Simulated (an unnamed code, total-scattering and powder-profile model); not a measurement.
**Reading a pair distribution function**

The sample is crystalline CoBiS3. G(r) = 4πr[ρ(r) − ρ₀] is calculated in real space: each pair gives a Gaussian of variance (Ui + Uj)(1 − δ₂/r² + Qbroad²r²) and weight bi bj/⟨b⟩², damped by exp(−(Qdamp r)²/2) and cut at Qmax. Settings: X-ray weights (bi = Z), Uiso Bi 0.0029, Co 0.0056, S 0.0067 Å², Qmax 20 Å⁻¹, Qdamp 0.02 Å⁻¹, Qbroad 0.01 Å⁻¹, δ₂ 2.5 Å², r up to 12.0 Å.

```text
 0.90  -0.63   1.00  -0.52   1.10  -0.68   1.20  -0.82
 1.30  -0.72   1.40  -0.83   1.50  -1.00   1.60  -0.94
 1.70  -1.00   1.80  -1.15   1.90  -1.17   2.00  -1.15
 2.10  -0.63   2.20   0.24   2.30   0.03   2.40  -1.21
 2.50  -1.80   2.60  -1.02   2.70   0.66   2.80   1.60
 2.90   0.22   3.00  -1.20   3.10   0.20   3.20   1.44
 3.30  -0.28   3.40  -1.56   3.50  -0.90   3.60  -1.42
 3.70  -1.84   3.80   0.71   3.90   1.99   4.00  -1.06
 4.10  -2.23   4.20   3.01   4.30   8.38   4.40   6.46
 4.50   0.04   4.60  -2.98   4.70  -1.70   4.80  -1.21
 4.90  -1.88   5.00  -0.64   5.10   0.58   5.20  -0.92
 5.30  -2.08   5.40  -0.47   5.50   1.51   5.60   1.43
 5.70  -1.11   5.80  -3.98   5.90  -2.78   6.00   1.97
 6.10   3.52   6.20   0.31   6.30  -2.43   6.40  -2.78
 6.50  -2.50   6.60  -1.91   6.70  -1.27   6.80  -0.45
 6.90   2.41   7.00   6.12   7.10   6.32   7.20   2.66
 7.30  -0.42   7.40  -0.14   7.50   0.97   7.60  -0.59
 7.70  -2.75   7.80  -2.03   7.90  -1.45   8.00  -2.63
 8.10  -0.06   8.20   4.72   8.30   2.84   8.40  -2.09
 8.50  -0.41   8.60   3.00   8.70   0.94   8.80  -1.48
 8.90  -1.23   9.00  -1.90   9.10  -2.14   9.20  -0.86
 9.30  -1.43   9.40  -1.19   9.50   3.29   9.60   5.78
 9.70   2.22   9.80  -2.20   9.90  -4.35  10.00  -4.61
10.10  -2.12  10.20   0.65  10.30  -0.08  10.40  -1.93
10.50  -1.51  10.60  -0.42  10.70  -1.00  10.80  -2.39
10.90  -0.62  11.00   6.11  11.10  10.79  11.20   6.93
11.30   0.97  11.40   0.17  11.50  -0.09  11.60  -3.25
11.70  -4.36  11.80  -2.30
```
(pairs of r in Å and G in Å⁻²)

**Question.** Assign the peaks at low r and give the coordination.

| maximum (Å) | G (Å⁻²) | heaviest pairs near it |
| --- | --- | --- |
| 2.24 | 0.3 | Co–S 2.173 to 2.240 Å, 5 per Co on average |
| 2.79 | 1.6 | Bi–S 2.782 Å, 4 per Bi on average |
| 3.19 | 1.5 | Bi–S 3.192 Å, 4 per Bi on average |
| 3.52 | -0.9 | S–S 3.499 to 3.540 Å, 5.3 per S on average; Co–S 3.408 Å, 1 per Co on average |
| 3.88 | 2.1 | Bi–Co 3.877 Å, 4 per Bi on average |

Weights bi bj/⟨b⟩² an atom pair: Bi–Bi 6.90, Bi–Co 2.24, Bi–S 1.33, Co–Co 0.73, Co–S 0.43, S–S 0.26.

Further pairs under 3.3 Å, not among the heaviest above: S–S 3.034 Å, 2.7 per S.

Below the shortest distance G follows −4πρ₀r with ρ₀ = 0.0487 Å⁻³, a slope of -0.612 Å⁻³. The cut at Qmax adds ripples of period 2π/Qmax = 0.31 Å.

The structure:

Space group P4mm (no. 99), a = 4.2906 Å, c = 5.5804 Å.

```
site  atom    x    y       z
  1a    Bi    0    0  0.0282
  1b    Co  1/2  1/2  0.5955
  2c     S    0  1/2  0.7109
  1b     S  1/2  1/2  0.2062
```

A made-up structure: cell and coordinates come from a PBE relaxation of a made-up starting structure.

Measured cost: 2.4 min on 4 threads of Arm Neoverse V2, shared host (unnamed code, cell relaxation, PBE, spin-polarised, CoBiS3, 5 atoms, k-mesh 6×6×6, cutoff 420 eV).

[Logs are printed without paths, hosts, clocks, repeated set-up lines and the standing remarks that a program may print on its own settings, such as how far it seeks lower states.]

[A formula made up here can match a known compound.]
